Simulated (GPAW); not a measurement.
```json
{"subject": "The basis that the transmission of graphene, current along armchair, 1 cells wide; a Ca atom over a ring needs", "lattice_ang": [[2.46, 0.0, 0.0], [0.0, 12.0, 0.0], [0.0, 0.0, 34.0868]], "atoms": [["C", 0.0, 0.5, 0.0104], ["C", 0.0, 0.5, 0.0521], ["C", 0.5, 0.5, 0.0729], ["C", 0.5, 0.5, 0.1146], ["C", 0.0, 0.5, 0.1354], ["C", 0.0, 0.5, 0.1771], ["C", 0.5, 0.5, 0.1979], ["C", 0.5, 0.5, 0.2396], ["C", 0.0, 0.5, 0.2604], ["C", 0.0, 0.5, 0.3021], ["C", 0.5, 0.5, 0.3229], ["C", 0.5, 0.5, 0.3646], ["C", 0.0, 0.5, 0.3854], ["C", 0.0, 0.5, 0.4271], ["C", 0.5, 0.5, 0.4479], ["Ca", 0.0, 0.6833, 0.4687], ["C", 0.5, 0.5, 0.4896], ["C", 0.0, 0.5, 0.5104], ["C", 0.0, 0.5, 0.5521], ["C", 0.5, 0.5, 0.5729], ["C", 0.5, 0.5, 0.6146], ["C", 0.0, 0.5, 0.6354], ["C", 0.0, 0.5, 0.6771], ["C", 0.5, 0.5, 0.6979], ["C", 0.5, 0.5, 0.7396], ["C", 0.0, 0.5, 0.7604], ["C", 0.0, 0.5, 0.8021], ["C", 0.5, 0.5, 0.8229], ["C", 0.5, 0.5, 0.8646], ["C", 0.0, 0.5, 0.8854], ["C", 0.0, 0.5, 0.9271], ["C", 0.5, 0.5, 0.9479], ["C", 0.5, 0.5, 0.9896]], "method": "GPAW LCAO, PAW setups; Landauer transmission from Green's functions with principal layers (ASE), zero bias (and 1 further level or step)", "program": "GPAW 26.7.0", "settings_of_one_run": "DZP basis, PBE, grid spacing 0.2 Å, smearing width 0.1 eV, energies (-1, 1, 0.05) eV, broadening 0.001 eV, 17×1×2 SCF mesh, 8 k-points along the leads, period 8.52169 Å, temperature 500 K, bias (0.1, 0.2, 0.5, 1) V, repeats 2", "cost": "6 runs, 62 min in all on 1 thread of Arm Neoverse V1, shared host (the runs of this entry)", "notes": "The geometry was built from estimated bond lengths and not relaxed, so the numbers describe this model structure. The currents use the zero-bias T(E) throughout, which holds only while the bias is small against the distance to the nearest feature. Within about eight thermal energies of the Fermi level ln T(E) bends sharply from one computed energy to the next, or the lead’s channel count changes, so the thermal averages, above all the thermopower, rest on an interpolation that may be rough.", "results": {"conductance": "0.0437 G₀", "transmission_at_the_fermi_level_mean_of_the_spins": "0.0422"}}
```

[Logs are printed without paths, hosts, clocks, repeated set-up lines and the standing remarks that a program may print on its own settings, such as how far it seeks lower states.]

[Hosts, paths, dates, database ids (printed as entryN), source tags and the programs' standing remarks are cut or masked in the printed files.]
